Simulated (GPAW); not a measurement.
# Si K-edge XANES of TiSi2 (Zhiqinite, Fddd), part 2 of 4

How does the Si K edge of TiSi2 (Zhiqinite, Fddd) move when the bonds are compressed or stretched?

GPAW 26.7.0; X-ray absorption from dipole matrix elements to empty bands, plane-wave PAW LDA.

So far. Step 2 (Ground state of the crystal): The mesh shows no gap, so the system is treated as a metal and the core electron is put at the Fermi level (neutral cell).

The database entry behind the starting cell is an old determination (1939), so it need not match the best structure at ambient conditions.

**4. Spectrum with XCH, Si atom 3**

The holes are 5.9 Å apart. In GPAW the data set carries the hole's charge, so charge=0 means a charged cell and charge=-1 a neutral one. The excited electron is kept in the cell, where it fills the lowest empty states and screens the hole. After the field has converged, empty bands are computed with the density fixed and the dipole matrix elements are summed.

The absorber has 2 Ti at 2.54 Å, 2 Si at 2.54 Å, 1 Ti at 2.74 Å, 3 Si at 2.75 Å, 2 Ti at 2.75 Å and 4 Si at 3.19 Å (14-fold, site symmetry 2).

File xas.py:

```python
import numpy as np
from ase import Atoms
from ase.parallel import parprint, paropen
from gpaw import GPAW, PW, FermiDirac, Mixer, MixerDif, setup_paths
from gpaw.test import gen
setup_paths.insert(0, '.')
gen('Si', name='fch1s', xcname='LDA', corehole=(1, 0, 1), write_xml=True)
from gpaw.mpi import world
world.barrier()

atoms = Atoms('Ti6Si12',
    cell=[[0, -4.118, -4.2615],
     [0, -4.118, 4.2615],
     [-7.1595, -4.118, 0]],
    scaled_positions=[[0.16666667, 0.16666667, 0.66666667],
     [0.5, 0.5, 0],
     [0.83333333, 0.83333333, 0.33333333],
     [0.75, 0.25, 0.5],
     [0.08333333, 0.58333333, 0.83333333],
     [0.41666667, 0.91666667, 0.16666667],
     [0.83366667, 0.83366667, 0.66666667],
     [0.167, 0.167, 0],
     [0.50033333, 0.50033333, 0.33333333],
     [0.49966667, 0.49966667, 0.66666667],
     [0.833, 0.833, 0],
     [0.16633333, 0.16633333, 0.33333333],
     [0.41633333, 0.91633333, 0.83333333],
     [0.74966667, 0.24966667, 0.16666667],
     [0.083, 0.583, 0.5],
     [0.75033333, 0.25033333, 0.83333333],
     [0.08366667, 0.58366667, 0.16666667],
     [0.417, 0.917, 0.5]],
    pbc=True)
atoms.calc = calc = GPAW(legacy_gpaw=True, mode=PW(430, force_complex_dtype=True), xc='LDA', setups={6: 'fch1s'},
    kpts={'size': (4, 4, 4), 'gamma': True}, occupations=FermiDirac(0.1),
    charge=-1, mixer=Mixer(0.1, 5, 50), maxiter=150,
    convergence={'density': 0.0001, 'eigenstates': 1e-6}, txt='scf.txt')
energy = atoms.get_potential_energy() + calc.get_reference_energy()
ef = calc.get_fermi_level()
out = dict(energy=energy, fermi=ef, forces=atoms.get_forces().tolist())
parprint(f'all-electron energy {energy:.4f} eV, Fermi level {ef:.4f} eV')
ev = np.array([[calc.get_eigenvalues(k, s) for k in range(len(calc.get_ibz_k_points()))] for s in range(calc.get_number_of_spins())])
out['homo'], out['lumo'], out['counts'] = ev[ev < ef].max(), ev[ev > ef].min(), sorted(set((ev < ef).sum((0, 2)).tolist()))
out['filled'] = (ev[:, 0] < ef).sum(1).tolist()

from ase.units import Ha
from gpaw.xas import dipole_matrix_elements
nb = int(calc.get_number_of_electrons() / 2) + 182
top, nb = nb, nb + 8 + nb // 12
nscf = calc.fixed_density(kpts={'size': (6, 6, 6), 'gamma': True}, nbands=nb,
    convergence={'bands': top, 'eigenstates': 5e-3}, maxiter=60, txt='nscf.txt')
cell = atoms.cell.array
ops = [cell.T @ U.T @ np.linalg.inv(cell.T) for U in nscf.wfs.kd.symmetry.op_scc]
E = np.arange(-6, 34, 0.1)
fwhm = np.interp(E, [4, 25], [0.9, 3.5])
Y, X, zero, highest = 0, 0, 1e9, 1e9
for spin in range(nscf.get_number_of_spins()):
    wfs = nscf.wfs
    mine = wfs.bd.get_slice()  # this rank's bands
    A = dipole_matrix_elements(wfs.setups[6])
    eps = np.zeros((wfs.kd.nibzkpts, nb))
    d = np.zeros((3, A.shape[1], wfs.kd.nibzkpts, nb), complex)
    for kpt in wfs.kpt_u:
        if kpt.s == spin and 6 in kpt.P_ani:
            eps[kpt.k, mine] = kpt.eps_n * Ha
            d[:, :, kpt.k, mine] = (kpt.weight * wfs.nspins / 2) ** 0.5 * np.inner(A, kpt.P_ani[6])
    world.sum(eps)
    world.sum(d)
    T = np.einsum('amkn,bmkn->abkn', d, d.conj()).real
    T = sum(np.einsum('ai,ijkn,bj->abkn', R, T, R) for R in ops) / len(ops)
    empty = eps > ef
    zero, highest = min(zero, eps[empty].min()), min(highest, eps[:, top - 1].min())
    lines = [(eps, T, empty)] if spin == 0 else lines + [(eps, T, empty)]
for eps, T, empty in lines:
    f = np.einsum('aakn->akn', T).reshape(3, -1)
    x = eps.ravel() - zero
    w = np.interp(x, E, fwhm) / 2.35482
    g = np.exp(-0.5 * ((E[:, None] - x) / w) ** 2) / (w * (2 * np.pi) ** 0.5)
    Y = Y + (f * empty.ravel()) @ g.T
    X = X + (f * ~empty.ravel()) @ g.T
out.update(E=E.round(2).tolist(), xas=Y.tolist(), xes=X.tolist(), zero=zero, valid=highest - zero, nk=len(eps), nb=nb)
for i in range(0, len(E), 10):
    parprint(f'{E[i]:7.2f}', *(f'{v:10.3e}' for v in Y[:, i]))
import json
with paropen('out.json', 'w') as f:
    json.dump(out, f)
```

On the command line:

```bash
> OMP_NUM_THREADS=1 mpirun -n 4 gpaw python xas.py
```

Numbers of over 12 decimals in the logs are rounded to 6 here.

What it wrote:

```text
Input parameters:
  charge: -1
  convergence: {density: 0.0001,
                eigenstates: 1e-06}
  kpts: {gamma: True,
         size: (4, 4, 4)}
  maxiter: 150
  mixer: {backend: pulay,
          beta: 0.1,
          method: separate,
          nmaxold: 5,
          weight: 50}
  mode: {ecut: 430.0,
         force_complex_dtype: True,
         name: pw}
  occupations: {fixmagmom: False,
                name: fermi-dirac,
                width: 0.1}
  setups: {6: fch1s}

Initialize ...

[... PAW data sets ...]

Reference energy: -231494.661076  # eV

Spin-paired calculation

[... convergence settings ...]
Symmetries present (total): 1
  [... symmetry matrices ...]

64 k-points: 4 x 4 x 4 Monkhorst-Pack grid + [1/8,1/8,1/8]
36 k-points in the irreducible part of the Brillouin zone
       k-points in crystal coordinates                weights
   0:     0.00000000    0.00000000    0.00000000          1/64
   1:     0.00000000    0.00000000    0.25000000          2/64
   2:     0.00000000    0.00000000    0.50000000          1/64
   3:     0.00000000    0.25000000   -0.25000000          2/64
   4:     0.00000000    0.25000000    0.00000000          2/64
   5:     0.00000000    0.25000000    0.25000000          2/64
   6:     0.00000000    0.25000000    0.50000000          2/64
   7:     0.00000000    0.50000000    0.00000000          1/64
   8:     0.00000000    0.50000000    0.25000000          2/64
   9:     0.00000000    0.50000000    0.50000000          1/64
          ...
  35:     0.50000000    0.50000000    0.50000000          1/64

Wave functions: Plane wave expansion
  Cutoff energy: 430.000 eV
  Number of coefficients (min, max): 5043, 5122
  Pulay-stress correction: 0.000000 eV/Ang^3 (de/decut=0.000000)
  Using FFTW library
  Wavefunction extrapolation:
    Improved wavefunction reuse through dual PAW basis

Occupation numbers: Fermi-Dirac:
  width: 0.1000  # eV

Eigensolver
   Davidson(niter=2)

Densities:
  Coarse grid: 30*30*40 grid
  Fine grid: 60*60*80 grid
  Total Charge: 0.000000

Density mixing:
  Method: separate
  Backend: pulay
  Linear mixing parameter: 0.1
  old densities: 5
  Width of damping distribution: 1.1
  Damping of long wavelength oscillations: 50

[... Hamiltonian set-up ...]
Number of atoms: 18
Number of atomic orbitals: 126
Number of bands in calculation: 77
Number of valence electrons: 121
Bands to converge: occupied

... initialized

Initializing position-dependent things.

Density initialized from atomic densities
Creating initial wave functions:
  77 bands from LCAO basis set

                       Si
                Si         Si
         Ti         STi
              Si         Ti
        Si        Si
            Si         Si
                 Ti   Si
          Si   Ti
        Si

Atomic positions and initial magnetic moments

Positions:
   0 Ti    -4.773000   -4.118000    0.000000    ( 0.0000,  0.0000,  0.0000)
   1 Ti     0.000000   -4.118000    0.000000    ( 0.0000,  0.0000,  0.0000)
   2 Ti    -2.386500   -8.236000    0.000000    ( 0.0000,  0.0000,  0.0000)
   3 Ti    -3.579750   -6.177000   -2.130750    ( 0.0000,  0.0000,  0.0000)
   4 Ti    -5.966250   -6.177000    2.130750    ( 0.0000,  0.0000,  0.0000)
   5 Ti    -1.193250   -6.177000    2.130750    ( 0.0000,  0.0000,  0.0000)
   6 Si    -4.773000   -9.611412    0.000000    ( 0.0000,  0.0000,  0.0000)
[...]
15 Si    -5.966250   -7.552412   -2.130750    ( 0.0000,  0.0000,  0.0000)
  16 Si    -1.193250   -3.434412    2.130750    ( 0.0000,  0.0000,  0.0000)
  17 Si    -3.579750   -7.552412    2.130750    ( 0.0000,  0.0000,  0.0000)

Unit cell:
           periodic     x           y           z      points  spacing
  1. axis:    yes    0.000000   -4.118000   -4.261500    30     0.1824
  2. axis:    yes    0.000000   -4.118000    4.261500    30     0.1824
  3. axis:    yes   -7.159500   -4.118000    0.000000    40     0.1790

  Lengths:   5.926070   5.926070   8.259320
  Angles:   69.728640  69.728640  91.962203

Effective grid spacing dv^(1/3) = 0.1911

iter:   1  -143.050488
iter:   2  -139.813874   -0.50  -1.12
iter:   3  -138.514275   -0.89  -1.21
iter:   4  -138.262318   -1.36  -1.31
iter:   5  -138.125983   -1.89  -1.41
iter:   6  -138.169582   -2.13  -1.70
iter:   7  -138.155983c  -2.56  -2.12
iter:   8  -138.145369c  -2.85  -2.28
iter:   9  -138.140922c  -3.18  -2.41
iter:  10  -138.137932c  -3.31  -2.55
iter:  11  -138.137594c  -4.45  -3.02
iter:  12  -138.137369c  -4.40  -3.07
iter:  13  -138.137248c  -5.25  -3.12
iter:  14  -138.137070c  -5.17  -3.25
iter:  15  -138.137057c  -5.59  -3.65
iter:  16  -138.137054c  -6.32c -3.74
iter:  17  -138.137052c  -6.50c -3.94
iter:  18  -138.137051c  -7.01c -4.25c

Converged after 18 iterations.

Dipole moment: (-0.032379, -0.030828, 25.056298) |e|*Ang

Energy contributions relative to reference atoms: (reference = -231494.661076)

Kinetic:       +124.490258
Potential:     -102.453547
External:        +0.000000
XC:            -159.537631
Entropy (-ST):   -0.172704
Local:           -0.549778
SIC:             +0.000000
--------------------------
Free energy:   -138.223403
Extrapolated:  -138.137051

Showing only first 2 kpts
 Kpt  Band  Eigenvalues  Occupancy
  0    58      9.99071    0.09906
  0    59     10.09945    0.03453
  0    60     10.11499    0.02963
  0    61     10.24837    0.00789

  1    58      9.55473    1.60611
  1    59      9.62803    1.32413
  1    60     10.03112    0.06724
[...]
Fermi level: 9.69528

No gap
No difference between direct/indirect transitions

Forces in eV/Ang:
  0 Ti   -0.00000    0.40920    0.00000
  1 Ti    0.40216   -0.18963   -0.03528
  2 Ti   -0.40216   -0.18964    0.03529
  3 Ti   -0.29370    0.01548   -0.52249
  4 Ti    0.29371    0.01548    0.52249
  5 Ti   -0.00000    0.07465    0.00000
  6 Si    0.00000    0.20858   -0.00000
[...]
15 Si   -0.14967    0.22889    0.04450
 16 Si    0.00000    0.20004    0.00000
 17 Si    0.14967    0.22889   -0.04450
Scalar-relativistic atomic LDA calculation for Si (Silicon, Z=14)
Core hole in 1s state (1s occupation: 1.0)
450 radial gridpoints.
|------------------------------------------------|
|------------------------------------------------|
[... the atom generator's iteration count ...]

Energy contributions:
-------------------------
Kinetic:     +220.780583
XC:           -16.024777
Potential:   -425.439960
-------------------------
Total:       -220.684154

state      eigenvalue         ekin         rmax
-----------------------------------------------
1s^1.0 :   -70.908741    95.421565        0.072
2s^2.0 :    -6.456485    14.802915        0.434
2p^6.0 :    -4.992185    14.606350        0.356
3s^2.0 :    -0.832237     2.282916        1.576
3p^2.0 :    -0.531202     1.774628        1.742
-----------------------------------------------
(units: Bohr and Hartree)

Generating PAW setup
Kinetic energy of the core from tauc = 213.098295
Cutoffs:
rc(s)=2.000
rc(p)=2.000
rc(d)=2.000
rc(vbar)=1.800
rc(comp)=2.000
rc(nct)=2.000

Kinetic energy of the core states: 212.665494
Charge: 1.0
Core electrons: 9.0
Valence electrons: 4.0
Pseudo-core charge: 0.076274
Shape function alpha=2.500
Pseudo-electron charge 4.459138
state    eigenvalue         norm
--------------------------------
3s(2) :    -0.832237     1.189334
*s    :     0.167763
3p(2) :    -0.531202     1.002098
*p    :     0.468798
*d    :     0.000000
--------------------------------

Diagonalizing with gridspacing h=0.050

state   all-electron     PAW
-------------------------------
3s:      -0.832237    -0.832487
3p:      -0.531202    -0.531501
*d:                   -0.147046
*f:                   -0.019078
-------------------------------
all-electron energy -231632.7981 eV, Fermi level 9.6953 eV
[...]
31.00  5.168e-06  4.626e-06  4.603e-06
  32.00  5.180e-06  4.804e-06  4.596e-06
  33.00  5.050e-06  4.995e-06  4.565e-06
```

It took 9.8 min on 4 MPI ranks of Intel Xeon Platinum 8488C (Sapphire Rapids), shared host; peak memory 1.4 GiB.

The Si K spectrum, Si atom 3, excited-electron core hole (neutral cell) (energy from the lowest empty level; intensity scaled to a mean of 1 over the first 20 eV; polarised curves are means over the symmetry-equivalent atoms):

```
E (eV)  isotropic  ε ∥ x  ε ∥ y  ε ∥ z
  -2.0       0.00   0.00   0.00   0.00
  -1.5       0.00   0.00   0.00   0.00
  -1.0       0.00   0.00   0.00   0.00
  -0.5       0.03   0.03   0.04   0.04
   0.0       0.21   0.18   0.24   0.21
   0.5       0.51   0.43   0.56   0.53
   1.0       0.68   0.54   0.66   0.83
   1.5       0.92   0.67   0.98   1.11
   2.0       1.44   1.28   1.74   1.30
   2.5       1.46   1.57   1.67   1.15
   3.0       1.29   1.40   1.42   1.05
   3.5       1.69   1.89   1.84   1.35
   4.0       1.87   2.07   1.96   1.59
   4.5       1.67   1.55   1.85   1.60
   5.0       1.69   1.68   1.89   1.50
   5.5       1.80   2.15   1.82   1.42
   6.0       1.81   2.35   1.68   1.39
   6.5       1.56   1.92   1.38   1.38
   7.0       1.18   1.27   0.97   1.29
   7.5       0.91   0.87   0.74   1.12
   8.0       0.80   0.73   0.71   0.97
   8.5       0.79   0.70   0.77   0.91
   9.0       0.83   0.72   0.84   0.93
   9.5       0.87   0.76   0.88   0.98
  10.0       0.88   0.78   0.87   1.01
  10.5       0.87   0.77   0.82   1.01
  11.0       0.83   0.74   0.78   0.96
  11.5       0.78   0.72   0.74   0.87
  12.0       0.74   0.72   0.71   0.80
  12.5       0.73   0.73   0.68   0.79
  13.0       0.76   0.76   0.67   0.84
  13.5       0.80   0.80   0.68   0.90
  14.0       0.83   0.84   0.71   0.93
  14.5       0.85   0.88   0.74   0.93
  15.0       0.85   0.90   0.76   0.89
  15.5       0.84   0.91   0.76   0.85
  16.0       0.81   0.88   0.75   0.81
  16.5       0.78   0.83   0.73   0.78
  17.0       0.75   0.77   0.72   0.76
  17.5       0.73   0.71   0.72   0.75
  18.0       0.71   0.66   0.73   0.74
  18.5       0.71   0.63   0.74   0.75
  19.0       0.71   0.61   0.74   0.76
  19.5       0.71   0.61   0.74   0.77
  20.0       0.71   0.62   0.73   0.78
  20.5       0.71   0.63   0.72   0.79
  21.0       0.71   0.65   0.71   0.78
  21.5       0.71   0.66   0.71   0.76
  22.0       0.71   0.67   0.71   0.74
  22.5       0.70   0.68   0.71   0.72
  23.0       0.70   0.68   0.71   0.71
  23.5       0.70   0.68   0.73   0.69
  24.0       0.70   0.68   0.74   0.68
  24.5       0.71   0.69   0.76   0.67
  25.0       0.72   0.70   0.79   0.67
  25.5       0.74   0.72   0.81   0.68
  26.0       0.76   0.74   0.84   0.69
  26.5       0.78   0.76   0.86   0.71
  27.0       0.80   0.78   0.87   0.74
  27.5       0.82   0.81   0.88   0.76
  28.0       0.84   0.84   0.89   0.79
  28.5       0.85   0.86   0.88   0.81
  29.0       0.86   0.88   0.87   0.82
  29.5       0.86   0.91   0.86   0.83
  30.0       0.87   0.92   0.84   0.84
  30.5       0.87   0.94   0.84   0.84
  31.0       0.88   0.94   0.85   0.84
```

Main maxima below 24 eV (height): 2.3 eV (1.54), 3.9 eV (1.89), 5.8 eV (1.83), 10.0 eV (0.88) and 14.9 eV (0.85). A K edge sees empty p states on the absorber.

The total-energy difference is 1843.08 eV. One term is added: -14.86 eV, since the hole is spin-paired here and a spin-polarised one costs that much less in the free atom (computed apart). The photon energy is then 1828.22 eV. The tabulated edge of the element is 1839 eV. The functional leaves an error in such absolute values: in the free atom LDA prices this hole 7.8 eV below PBE (computed apart), and PBE is itself good to a few eV.

**5. Reference energy of the supercell**

The cell changes for the next run, so it gets a reference energy of its own.

The cell differs from the one that the last finished run ended in (a 5.926 → 5.805 Å, b 5.926 → 5.805 Å, c 8.259 → 8.091 Å).

File scf.py:

```python
import numpy as np
from ase import Atoms
from ase.parallel import parprint, paropen
from gpaw import GPAW, PW, FermiDirac, Mixer, MixerDif, setup_paths
from gpaw.test import gen
setup_paths.insert(0, '.')
gen('Si', name='nch1s', xcname='LDA', corehole=(1, 0, 0), write_xml=True)
from gpaw.mpi import world
world.barrier()

atoms = Atoms('Ti6Si12',
    cell=[[0, -4.0339356, -4.1745062],
     [0, -4.0339356, 4.1745062],
     [-7.01334675, -4.0339356, 0]],
    scaled_positions=[[0.16666667, 0.16666667, 0.66666667],
     [0.5, 0.5, 0],
     [0.83333333, 0.83333333, 0.33333333],
     [0.75, 0.25, 0.5],
     [0.08333333, 0.58333333, 0.83333333],
     [0.41666667, 0.91666667, 0.16666667],
     [0.83366667, 0.83366667, 0.66666667],
     [0.167, 0.167, 0],
     [0.50033333, 0.50033333, 0.33333333],
     [0.49966667, 0.49966667, 0.66666667],
     [0.833, 0.833, 0],
     [0.16633333, 0.16633333, 0.33333333],
     [0.41633333, 0.91633333, 0.83333333],
     [0.74966667, 0.24966667, 0.16666667],
     [0.083, 0.583, 0.5],
     [0.75033333, 0.25033333, 0.83333333],
     [0.08366667, 0.58366667, 0.16666667],
     [0.417, 0.917, 0.5]],
    pbc=True)
atoms.calc = calc = GPAW(legacy_gpaw=True, mode=PW(430, force_complex_dtype=True), xc='LDA', setups={6: 'nch1s'},
    kpts={'size': (4, 4, 4), 'gamma': True}, occupations=FermiDirac(0.1),
    charge=0, mixer=Mixer(0.1, 5, 50), maxiter=150,
    convergence={'density': 0.0001, 'eigenstates': 1e-6}, txt='scf.txt')
energy = atoms.get_potential_energy() + calc.get_reference_energy()
ef = calc.get_fermi_level()
out = dict(energy=energy, fermi=ef, forces=atoms.get_forces().tolist())
parprint(f'all-electron energy {energy:.4f} eV, Fermi level {ef:.4f} eV')
ev = np.array([[calc.get_eigenvalues(k, s) for k in range(len(calc.get_ibz_k_points()))] for s in range(calc.get_number_of_spins())])
out['homo'], out['lumo'], out['counts'] = ev[ev < ef].max(), ev[ev > ef].min(), sorted(set((ev < ef).sum((0, 2)).tolist()))
out['filled'] = (ev[:, 0] < ef).sum(1).tolist()
import json
with paropen('out.json', 'w') as f:
    json.dump(out, f)
```

On the command line:

```bash
> OMP_NUM_THREADS=1 mpirun -n 4 gpaw python scf.py
```

What it wrote:

```text
Input parameters:
  convergence: {density: 0.0001,
                eigenstates: 1e-06}
  kpts: {gamma: True,
         size: (4, 4, 4)}
  maxiter: 150
  mixer: {backend: pulay,
          beta: 0.1,
          method: separate,
          nmaxold: 5,
          weight: 50}
  mode: {ecut: 430.0,
         force_complex_dtype: True,
         name: pw}
  occupations: {fixmagmom: False,
                name: fermi-dirac,
[...]
3s(2) :    -0.399754     1.114161
*s    :     0.600246
3p(2) :    -0.152955     1.005401
*p    :     0.847045
*d    :     0.000000
--------------------------------

Diagonalizing with gridspacing h=0.050

state   all-electron     PAW
-------------------------------
3s:      -0.399754    -0.399911
3p:      -0.152955    -0.153089
*d:                    0.032715
*f:                    0.069217
-------------------------------
all-electron energy -233475.8120 eV, Fermi level 10.2802 eV
[key lines of the parts left out:]
Converged after 17 iterations.
Dipole moment: (-0.000000, -0.000000, 24.461863) |e|*Ang
Free energy:   -127.655152
Fermi level: 10.28024
```

Elapsed: 79 s, on 4 MPI ranks; peak memory 0.38 GiB.

Reference energy: -233475.812 eV with the cores included.

(Continued in part 3 of 4.)

[Banner, clock and machine lines of the logs are left out without a mark of their own.]

[Logs are printed without paths, hosts, clocks, repeated set-up lines and the standing remarks that a program may print on its own settings, such as how far it seeks lower states.]

[Hosts, paths, dates, database ids (printed as entryN), source tags and the programs' standing remarks are cut or masked in the printed files.]

[Lists of maxima count a maximum above −3 eV only where it reaches 4 % of the highest in the window and stands out from its surroundings by 2 % of it (1.5 % where it reaches 55 %); shoulders and weaker maxima are passed over, and of the rest the first, up to two pre-edge ones and the few strongest are named.]
